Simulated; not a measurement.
# 1T-SnSSe bilayer (like faces together) in a perpendicular field, part 2 of 3

Aim: how the 1T-SnSSe bilayer (like faces together) screens a field along its normal, and what the field does to its bands. A positive field points along +c.

Plane-wave DFT, PBE-D3(BJ), built-in PAW (the session's first sound run).

So far. Step 2 (Relaxation): The lattice constant a goes from 3.785 to 3.749 Å.

## (3) Single point, field 0

A sawtooth potential applies the field, turning back in the middle of the vacuum. With the dipole correction the typed value is the field outside the slab. The induced dipole is small, so the SCF threshold is tight.

The cell differs from the one that the last finished run ended in (c 45.196 → 26.955 Å).

The input, input.yaml:

```yaml
crystal:
  lattice:
    - [3.7492781679, 0.0, 0.0]
    - [-1.874639084, 3.2469701393, 0.0]
    - [0.0, 0.0, 26.9548025151]
  atoms:
    - { symbol: Se, position: [0.6666666667, 0.3333333333, 0.3338922626] }
    - { symbol: Sn, position: [0.0, 0.0, 0.3939609509] }
    - { symbol: S, position: [0.3333333333, 0.6666666667, 0.4480828569] }
    - { symbol: Se, position: [0.0, 0.0, 0.6661077374] }
    - { symbol: Sn, position: [0.3333333333, 0.6666666667, 0.6061044216] }
    - { symbol: S, position: [0.6666666667, 0.3333333333, 0.5519388429] }
kpoints:
  mp_grid: { grid: [12, 12, 1] }
  band_path:
    path: [[0, 0, 0], [0.5, 0, 0], [0.33333333, 0.33333333, 0], [0, 0, 0]]
    npoints: 16
hamiltonian:
  xc: pbe
  dispersion: d3bj
scf:
  occupations: { method: fermi_dirac, width: 0.02585 }
  convergence: { dr2_threshold: 1.0e-10 }
efield:
  axis: 3
  dipole_correction: true
  ramp_position: 0.97
  ramp_width: 0.06
  amplitude: 0
output:
  dos: { projected: true, e_range: [-6, 5] }
  bader: true
  write_potential: true
  write_density: true
  volumetric_format: npy
  elf: true
```

On the command line:

```console
$ dft run input.yaml --threads 4 --pin off --max-ram 6144MiB --backend cpu --events-out ev --progress --plain --runs-dir out
```

Numbers of over 12 decimals in the logs are rounded to 6 here.

Output:

```text
[...]
Crystal: 6 atoms, lattice volume = 328.142 Å³
Basis set: ecut = 420 eV, 6427 PW (Γ)
Bands: 44, of which v1, the nominal top of the filled ones, is band 36 counted from 1 (35 counted from 0)
Symmetry: 6 space group operations
[...]
k-points: 19 of 144 (time reversal used)
[...]
SCF iter   1: F=—  HF=-24794.467320 eV  |F-HF|=—  |Δ(HF+E_count)|=         —  Δρ=1.85e-3  dr2=1.40e-1  ethr=1.77e-3  p=-0.001 e·Å  D=-4.66e-4 V/Å  ΔV_dip=0.01 eV  dr2_dipole=1.11e-4  V_vac-E_F(+/−)=5.39/5.37 eV  ⟨swp⟩=9.8  Hψ=3874  notcnv=0  defer=3
efield: sawtooth ramp at fractional position 0.9700 (set: `efield.ramp_position`, or a place that a band, a saddle search or an elastic batch's reference lends), width 0.0600; the density the first Hamiltonian is built on has a dipole p = -0.001 e·Å; the dipole correction subtracts the counter field D = -4.66e-4 V/Å, which shifts the + side's vacuum level by +0.01 eV against the − side's; the planar-averaged density in the ramp window peaks in size at 8.6e-6 e/Å³
[...]
SCF iter   2: F=—  HF=-24794.492487 eV  |F-HF|=—  |Δ(HF+E_count)|=   2.52e-2  Δρ=3.42e-3  dr2=3.66e-1  ethr=1.94e-4  p=0.005 e·Å  D=2.63e-3 V/Å  ΔV_dip=-0.07 eV  dr2_dipole=2.35e-4  V_vac-E_F(+/−)=5.70/5.77 eV  ⟨swp⟩=3.9  Hψ=1365  notcnv=0  defer=57  recentre
[...]
SCF iter  14: F=-24794.454188 eV  HF=-24794.454188 eV  |F-HF|=1.46e-11  |Δ(HF+E_count)|=  1.82e-11  Δρ=2.66e-8  dr2=1.45e-11  ethr=1.00e-12  p=0.003 e·Å  D=1.39e-3 V/Å  ΔV_dip=-0.04 eV  dr2_dipole=2.68e-12  V_vac-E_F(+/−)=5.53/5.57 eV  ⟨swp⟩=10.3  Hψ=2438  notcnv=0
SCF 1 converged in 14 iterations: F = -24794.454188 eV  dr2 = 1.45e-11
[...]
NSCF: frozen V_eff on 49 k-points
efield: sawtooth ramp at fractional position 0.9700 (kept from the solve that this one continues, or follows in the run), width 0.0600; the density the first Hamiltonian is built on has a dipole p = 0.003 e·Å; the dipole correction subtracts the counter field D = 1.39e-3 V/Å, which shifts the + side's vacuum level by -0.04 eV against the − side's; the planar-averaged density in the ramp window peaks in size at 1.0e-5 e/Å³
[...]
SCF converged after 14 iterations
Free energy (F): -24794.454188 eV
[...]
Internal energy: -24794.454188 eV  (E = F + TS)
E sigma→0 (E₀):  -24794.454188 eV
Fermi energy:    0.390318 eV
Dipole field:    D = 0.001392 V/Å  (p = 0.002524 e·Å, saw-weighted, corrected)
Work function:   Φ+ = 5.5323 eV   Φ− = 5.5698 eV
Levels:          The Fermi level and band energies are counted from a zero that moves with the ramp; work functions are not
[...]
--- Band table (eV; the first three rows and the last of 19) ---
  k-point 0: bands = [... 32 lower, -0.0797, -0.0797, -0.0342, -0.0342, 1.4659, 2.1524, 3.1855, 3.3042, ... 4 higher]
  k-point 1: bands = [... 32 lower, -0.5075, -0.4479, -0.0987, -0.0462, 1.8758, 2.3021, 3.6195, 3.7290, ... 4 higher]
  k-point 2: bands = [... 32 lower, -1.2531, -0.5365, -0.1846, -0.1009, 2.2151, 2.3217, 3.9595, 4.1427, ... 4 higher]
  k-point 18: bands = [... 32 lower, -1.3457, -1.1311, -0.9833, -0.7141, 1.9277, 1.9626, 5.0733, 5.3423, ... 4 higher]
--- Bader charges: 6 sites ---
  site symbol  charge [e]  shift [e]
     0     Se     -0.6359     0.0010
     1     Sn      1.3986     0.0019
     2      S     -0.7644     0.0009
     3     Se     -0.6372     0.0010
     4     Sn      1.4012     0.0019
     5      S     -0.7623     0.0009
  estimated error of the sums over rays = 4.3e-4 e
```

Elapsed: 16 s, on 4 threads of Intel Xeon Platinum 8559C (Emerald Rapids), shared host; peak memory 1.1 GiB.

In the SCF lines HF is the Harris–Foulkes energy and dr2 the Hartree energy of the density residual, in eV; the loop may stop once dr2 is under the threshold and the program's other checks hold. Hψ counts applications of the Hamiltonian.

This step gave:

| Quantity | Value |
| --- | --- |
| dipole along the normal | 0.002524 e·Å |
| gap along the path | 0.8268 eV |
| smallest direct gap along the path | 1.217 eV |
| step between the vacuum levels | -0.03752 eV |
| ionisation energy, upper face | 5.957 eV |
| electron affinity, upper face | 5.130 eV |
| ionisation energy, lower face | 5.994 eV |
| gap, the smaller of path and mesh | 0.8268 eV |

Running mean over a fixed 2.7 Å (it still follows the layers) of the planar mean; the ramp of the sawtooth is left out. Electron's electrostatic potential energy less the Fermi level against z:

```tsv
z (Å)	electron's electrostatic potential energy less the Fermi level (eV)
4	5.57
5	5.57
6	5.53
7	4.81
8	1.96
9	-1.48
10	-3.11
11	-3.88
12	-2.16
13	0.606
14	0.509
15	-2.30
16	-3.94
17	-3.11
18	-1.40
19	2.06
20	4.86
21	5.50
22	5.53
23	5.53
```

The density of states has structure finer than the step of the table below, so its rows give means over 0.25 eV, whole bins alone (the curve runs from -6 to 2.38 eV). Peaks (eV: height): -2.770: 6.40, -1.860: 5.80, -1.590: 8.99, -1.480: 15.0, -1.090: 12.1, 1.500: 8.32, 1.940: 8.52.

Density of states against energy, zero at the Fermi level of the run, which the smearing sets inside the gap; means over each step:

```tsv
energy (eV)	density of states (states/eV a cell)
-5.75	0.607
-5.50	0
-5.25	0
-5.00	1.35
-4.75	3.73
-4.50	3.57
-4.25	1.98
-4.00	2.76
-3.75	3.05
-3.50	3.46
-3.25	4.67
-3.00	5.84
-2.75	5.23
-2.50	3.54
-2.25	2.69
-2.00	3.11
-1.75	3.92
-1.50	7.60
-1.25	6.01
-1.00	9.08
-0.75	4.80
-0.50	2.64
-0.25	0
0.00	0
0.25	1.8e-5
0.50	0.403
0.75	1.27
1.00	1.89
1.25	2.60
1.50	4.64
1.75	3.41
2.00	1.59
2.25	0
```

Projected DOS per atom over height of the atomic layer and energy from the Fermi level. Layers: Se Sn S S Sn Se from below.

Ten even steps from '0' (0.00 states/eV) to '9' (2.01 states/eV), each cell a mean:
```
000000
232232
333233
111111
000010
000000
000000
401103
806609
908608
705708
203403
213312
425524
435634
223322
212312
112211
233332
000010
000000
000000
```
Columns: height of the atomic layer (Å) from 9 to 18.0 (not evenly spaced); rows upwards: energy from the Fermi level (eV) from -5.96 to 2.32.

The electronic bands at the labelled points (eV, zero at the Fermi level of the run, which the smearing sets inside the gap):

```tsv
point	band 33	band 34	band 35	band 36	band 37	band 38	band 39	band 40
Γ	-0.47	-0.47	-0.42	-0.42	1.08	1.76	2.80	2.91
halfway	-1.64	-0.96	-0.72	-0.59	1.41	1.63	3.74	3.98
M	-1.44	-1.16	-1.00	-0.81	0.40	0.66	3.68	3.81
halfway	-1.65	-1.47	-1.23	-1.07	1.22	1.31	4.57	4.77
K	-1.74	-1.52	-1.37	-1.10	1.54	1.57	4.68	4.95
halfway	-1.57	-1.46	-1.21	-0.68	1.73	1.92	4.43	4.45
Γ	-0.47	-0.47	-0.42	-0.42	1.08	1.76	2.80	2.91
```

Electrostatic potential energy in the ca plane at fractional y = 0.000, with atoms of Sn and Se within 0.2 Å of it. With pseudopotentials it is smooth inside the atoms' cores, unlike the true potential.

Ten even steps from '0' (-17 eV) to '9' (6 eV), each cell a mean:
```
99999999999999998506991278999999998887203303
99999999999999998620210578999999988887500016
99999999999999988763225788999998887767764468
99999999999999877777777778899998776555778899
99999999999999866788888777899987666434688999
99999999999999876778888777899987776545688999
99999999999999887776556788999998877666777789
99999999999999988741002688999999888777631147
99999999999999998503760378999999998887301104
99999999999999998408993168999999999887114412
```
Columns run along c (16.0 Å, from fractional 0.12 to 0.72 of the cell; values clipped at the 3rd and 97th percentile), rows up along a (3.7 Å). Atoms in or near the plane, at fractional coordinates: Sn at (0.39, 0.00), Se at (0.67, 0.00).

Valence density in the ca plane at fractional y = 0.000, with atoms of Sn and Se within 0.2 Å of it. It is the smooth field of the valence electrons, not physical close to the nuclei.

Values in e/Å³, 6 rows by 16 columns, each cell a mean:
```
 0  5  2  0  0  0  0  0  4  6  0  0  0  0  0  0
 0  0  0  0  0  0  0  0  0  0  0  0  0  0  0  0
 0  0  0  0  0  0  0  0  0  0  0  0  0  0  0  0
 0  0  0  0  0  0  0  0  0  0  0  0  0  0  0  0
 0  1  0  0  0  0  0  0  1  1  0  0  0  0  0  0
 0  8  2  0  0  0  0  0  7 11  0  0  0  0  0  0
```
Columns run along c (16.0 Å, from fractional 0.34 to 0.93 of the cell), rows up along a (3.7 Å). Atoms in or near the plane, at fractional coordinates: Sn at (0.39, 0.00), Se at (0.67, 0.00).

ELF in the ca plane at fractional y = 0.000, with atoms of Sn and Se within 0.2 Å of it. It is the smooth field of the valence electrons, not physical close to the nuclei.

Values, 6 rows by 16 columns, each cell a mean:
```
0.00 0.00 0.00 0.00 0.00 0.01 0.05 0.21 0.15 0.18 0.15 0.02 0.03 0.06 0.18 0.66
0.00 0.00 0.00 0.00 0.00 0.08 0.37 0.50 0.29 0.31 0.46 0.12 0.27 0.40 0.23 0.58
0.00 0.00 0.00 0.00 0.01 0.23 0.67 0.68 0.30 0.38 0.70 0.24 0.52 0.71 0.28 0.26
0.00 0.00 0.00 0.00 0.01 0.19 0.62 0.66 0.31 0.38 0.67 0.22 0.47 0.65 0.27 0.34
0.00 0.00 0.00 0.00 0.00 0.05 0.23 0.39 0.26 0.27 0.33 0.07 0.16 0.26 0.21 0.65
0.00 0.00 0.00 0.00 0.00 0.01 0.03 0.18 0.12 0.14 0.13 0.01 0.02 0.03 0.18 0.63
```
Columns run along c (16.0 Å, from fractional 0.07 to 0.66 of the cell), rows up along a (3.7 Å). Atoms in or near the plane, at fractional coordinates: Sn at (0.39, 0.00).

The gap is 0.83 eV, with the valence edge 5.96 eV and the conduction edge 5.13 eV under the upper vacuum level.

## (4) Atoms held, field 0.1 V/Å

Changes to input.yaml since step 3:

```diff
@@ -28,6 +28,4 @@
   ramp_width: 0.06
-  amplitude: 0
+  amplitude: 0.1
 output:
-  dos: { projected: true, e_range: [-6, 5] }
-  bader: true
   write_potential: true
@@ -35,2 +33 @@
   volumetric_format: npy
-  elf: true
```

Output:

```text
[...]
Crystal: 6 atoms, lattice volume = 328.142 Å³
Basis set: ecut = 420 eV, 6427 PW (Γ)
Bands: 44, of which v1, the nominal top of the filled ones, is band 36 counted from 1 (35 counted from 0)
Symmetry: 6 space group operations
[...]
k-points: 19 of 144 (time reversal used)
[...]
k-point 0: bands = [... 32 lower, -0.0813, -0.0813, -0.0335, -0.0335, 1.4632, 2.1538, 3.1841, 3.3043, ... 4 higher]
  k-point 1: bands = [... 32 lower, -0.5104, -0.4458, -0.0998, -0.0459, 1.8730, 2.3036, 3.6185, 3.7287, ... 4 higher]
  k-point 2: bands = [... 32 lower, -1.2552, -0.5365, -0.1851, -0.1012, 2.2117, 2.3242, 3.9571, 4.1432, ... 4 higher]
  k-point 18: bands = [... 32 lower, -1.3385, -1.1661, -0.9385, -0.7317, 1.8876, 2.0018, 5.0871, 5.2972, ... 4 higher]
[key lines of the parts left out:]
SCF converged after 15 iterations
Free energy (F): -24794.457908 eV
Fermi energy:    0.395329 eV
Dipole field:    D = 0.039648 V/Å  (p = 0.071899 e·Å, saw-weighted, corrected)
```

It took 8.3 s on 4 threads; peak memory 1 GiB.

The dipole is 0.0719 e·Å, 0.0694 e·Å from its value without field, and the gap 0.836 eV.

## (5) Atoms held, field -0.1 V/Å

Changes to input.yaml since step 4:

```diff
@@ -28,3 +28,3 @@
   ramp_width: 0.06
-  amplitude: 0.1
+  amplitude: -0.1
 output:
```

Output:

```text
[...]
Crystal: 6 atoms, lattice volume = 328.142 Å³
Basis set: ecut = 420 eV, 6427 PW (Γ)
Bands: 44, of which v1, the nominal top of the filled ones, is band 36 counted from 1 (35 counted from 0)
Symmetry: 6 space group operations
[...]
k-points: 19 of 144 (time reversal used)
[...]
k-point 0: bands = [... 32 lower, -0.1250, -0.1250, 0.0104, 0.0104, 1.4628, 2.1548, 3.1612, 3.3281, ... 4 higher]
  k-point 1: bands = [... 32 lower, -0.5310, -0.4179, -0.1407, -0.0049, 1.8700, 2.3072, 3.5931, 3.7545, ... 4 higher]
  k-point 2: bands = [... 32 lower, -1.2291, -0.5343, -0.2168, -0.0692, 2.1928, 2.3432, 3.9387, 4.1608, ... 4 higher]
  k-point 18: bands = [... 32 lower, -1.3582, -1.0967, -1.0289, -0.6927, 1.9225, 1.9671, 5.0540, 5.3439, ... 4 higher]
[key lines of the parts left out:]
SCF converged after 15 iterations
Free energy (F): -24794.457404 eV
Fermi energy:    0.399552 eV
Dipole field:    D = -0.036863 V/Å  (p = -0.066849 e·Å, saw-weighted, corrected)
```

Elapsed: 8.7 s, on 4 threads; peak memory 1 GiB.

The dipole is -0.0668 e·Å, -0.0694 e·Å from its value without field, and the gap 0.762 eV.

## (6) Single point, field 0.2 V/Å

Changes to input.yaml since step 5:

```diff
@@ -28,3 +28,3 @@
   ramp_width: 0.06
-  amplitude: -0.1
+  amplitude: 0.2
 output:
```

Output:

```text
[...]
Crystal: 6 atoms, lattice volume = 328.142 Å³
Basis set: ecut = 420 eV, 6427 PW (Γ)
Bands: 44, of which v1, the nominal top of the filled ones, is band 36 counted from 1 (35 counted from 0)
Symmetry: 6 space group operations
[...]
k-points: 19 of 144 (time reversal used)
[...]
k-point 0: bands = [... 32 lower, -0.1271, -0.1271, 0.0101, 0.0101, 1.4550, 2.1589, 3.1577, 3.3276, ... 4 higher]
  k-point 1: bands = [... 32 lower, -0.5358, -0.4157, -0.1424, -0.0056, 1.8618, 2.3115, 3.5906, 3.7533, ... 4 higher]
  k-point 2: bands = [... 32 lower, -1.2339, -0.5344, -0.2181, -0.0704, 2.1854, 2.3478, 3.9321, 4.1616, ... 4 higher]
  k-point 18: bands = [... 32 lower, -1.3370, -1.2017, -0.8946, -0.7449, 1.8468, 2.0401, 5.0948, 5.2511, ... 4 higher]
[key lines of the parts left out:]
SCF converged after 15 iterations
Free energy (F): -24794.468568 eV
Fermi energy:    0.412893 eV
Dipole field:    D = 0.077924 V/Å  (p = 0.141309 e·Å, saw-weighted, corrected)
```

The job ended after 8.5 s (4 threads; peak memory 1 GiB; 33 s of CPU time).

The dipole is 0.141 e·Å, 0.139 e·Å from its value without field, and the gap 0.790 eV.

## (7) Single point, field -0.2 V/Å

Changes to input.yaml since step 6:

```diff
@@ -28,3 +28,3 @@
   ramp_width: 0.06
-  amplitude: 0.2
+  amplitude: -0.2
 output:
```

Output:

```text
[...]
Crystal: 6 atoms, lattice volume = 328.142 Å³
Basis set: ecut = 420 eV, 6427 PW (Γ)
Bands: 44, of which v1, the nominal top of the filled ones, is band 36 counted from 1 (35 counted from 0)
Symmetry: 6 space group operations
[...]
k-points: 19 of 144 (time reversal used)
[...]
k-point 0: bands = [... 32 lower, -0.1713, -0.1713, 0.0545, 0.0545, 1.4542, 2.1609, 3.1256, 3.3616, ... 4 higher]
  k-point 1: bands = [... 32 lower, -0.5550, -0.3812, -0.1854, 0.0378, 1.8562, 2.3185, 3.5558, 3.7889, ... 4 higher]
  k-point 2: bands = [... 32 lower, -1.1958, -0.5301, -0.2573, -0.0308, 2.1591, 2.3744, 3.9027, 4.1894, ... 4 higher]
  k-point 18: bands = [... 32 lower, -1.3752, -1.0752, -1.0632, -0.6683, 1.8818, 2.0056, 5.0297, 5.3051, ... 4 higher]
[key lines of the parts left out:]
SCF converged after 14 iterations
Free energy (F): -24794.467558 eV
Fermi energy:    0.407470 eV
Dipole field:    D = -0.075137 V/Å  (p = -0.136255 e·Å, saw-weighted, corrected)
```

It took 8.9 s on 4 threads; peak memory 1 GiB; 35 s of CPU time.

The dipole is -0.136 e·Å, -0.139 e·Å from its value without field, and the gap 0.691 eV.

## (8) Single point, field 0.35 V/Å

Changes to input.yaml since step 7:

```diff
@@ -28,4 +28,6 @@
   ramp_width: 0.06
-  amplitude: -0.2
+  amplitude: 0.35
 output:
+  dos: { projected: true, e_range: [-6, 5] }
+  bader: true
   write_potential: true
@@ -33 +35,2 @@
   volumetric_format: npy
+  elf: true
```

Output:

```text
[...]
Crystal: 6 atoms, lattice volume = 328.142 Å³
Basis set: ecut = 420 eV, 6427 PW (Γ)
Bands: 44, of which v1, the nominal top of the filled ones, is band 36 counted from 1 (35 counted from 0)
Symmetry: 6 space group operations
[...]
k-points: 19 of 144 (time reversal used)
[...]
k-point 18: bands = [... 32 lower, -1.3462, -1.2558, -0.8310, -0.7560, 1.7848, 2.0953, 5.0945, 5.1805, ... 4 higher]
--- Bader charges: 6 sites ---
  site symbol  charge [e]  shift [e]
     0     Se     -0.6579     0.0010
     1     Sn      1.3988     0.0019
     2      S     -0.7542     0.0009
     3     Se     -0.6149     0.0010
     4     Sn      1.4002     0.0019
     5      S     -0.7720     0.0009
  estimated error of the sums over rays = 3.9e-4 e
[key lines of the parts left out:]
SCF converged after 15 iterations
Free energy (F): -24794.497582 eV
Fermi energy:    0.431546 eV
Dipole field:    D = 0.135431 V/Å  (p = 0.245594 e·Å, saw-weighted, corrected)
```

The job ended after 19 s (4 threads; peak memory 1.1 GiB).

The dipole is 0.246 e·Å, 0.243 e·Å from its value without field, and the gap 0.701 eV.

## (9) Response, atoms held

This step: plane-wave DFT, PBE-D3(BJ), built-in PAW; response to a field along the normal, atoms held.

The dipoles give the slope, and the difference of two potentials shows where the field is screened.

Numbers from this step:

```
equivalent conductor thickness p/(ε₀AE) : 10.31 Å
distance between the outer atoms        : 8.955 Å
```

The dipole of the cell by applied field:

```tsv
applied field (V/Å)	dipole of the cell (e·Å)
-0.200	-0.136
-0.100	-0.0668
0.000	0.00252
0.100	0.0719
0.200	0.141
0.350	0.246
```

Local field over the applied field, running mean. From the potentials at -0.1 and 0.1 V/Å; running mean over 2.5 Å. Local field over applied field against z:

```tsv
z (Å)	local field over applied field
4.5	0.999
5.0	0.996
5.5	0.988
6.0	0.966
6.5	0.911
7.0	0.802
7.5	0.643
8.0	0.464
8.5	0.286
9.0	0.147
9.5	0.0758
10.0	0.0530
10.5	0.0459
11.0	0.0572
11.5	0.0805
12.0	0.119
12.5	0.174
13.0	0.224
13.5	0.241
14.0	0.223
14.5	0.171
15.0	0.116
15.5	0.0784
16.0	0.0538
16.5	0.0437
17.0	0.0534
17.5	0.0801
18.0	0.158
18.5	0.302
19.0	0.481
19.5	0.659
20.0	0.814
20.5	0.919
21.0	0.969
21.5	0.989
22.0	0.996
22.5	0.999
```

Electrons, planar mean, per unit field. The induced electron density by z:

```tsv
z (Å)	induced electron density (e/Å³ per V/Å)
4.5	4.9e-6
5.0	1.7e-5
5.5	5.3e-5
6.0	1.6e-4
6.5	4.5e-4
7.0	0.00114
7.5	0.00249
8.0	0.00358
8.5	0.00202
9.0	9.0e-4
9.5	3.9e-4
10.0	-9.7e-4
10.5	-2.8e-4
11.0	6.5e-4
11.5	2.1e-4
12.0	-7.8e-4
12.5	-0.00129
13.0	-0.00154
13.5	7.4e-5
14.0	0.00155
14.5	0.00119
15.0	9.0e-4
15.5	-3.3e-4
16.0	-6.5e-4
16.5	3.7e-4
17.0	9.7e-4
17.5	-5.2e-4
18.0	-9.9e-4
18.5	-0.00218
19.0	-0.00352
19.5	-0.00235
20.0	-0.00106
20.5	-4.1e-4
21.0	-1.5e-4
21.5	-4.8e-5
22.0	-1.5e-5
22.5	-4.5e-6
```

The smaller of the gaps on the path and on the k-mesh, counted as 0 under 0.03 eV. The gap by applied field:

```tsv
applied field (V/Å)	gap (eV)
-0.200	0.691
-0.100	0.762
0.000	0.827
0.100	0.836
0.200	0.790
0.350	0.701
```

By hand: between -0.1 and 0.1 V/Å the dipole changes by 0.1387 e·Å, a slope of 0.6937 e·Å²/V. A perfect conductor of thickness t has p = ε₀AEt, so t = 180.95 × 0.6937 / 12.174 = 10.31 Å (e/ε₀ = 180.95 V·Å, A in Å²).

The induced dipole is that of a conductor 10.31 Å thick.

(Part 2 of 3 ends here.)

[Logs are printed without paths, hosts, clocks, repeated set-up lines and the standing remarks that a program may print on its own settings, such as how far it seeks lower states.]

[Hosts, paths, dates, database ids (printed as entryN), source tags and the programs' standing remarks are cut or masked in the printed files.]

[Maps of the electrostatic potential energy from the program leave out the sawtooth potential of an applied field or a dipole correction, so their vacuum need not be flat; planar profiles and work functions include it.]

[The density of states shown here was stored with 400 of the rows of the run's finer table, so its peaks can read low, often by over a quarter, or be missed, and its means over a window can be off by a tenth or more.]
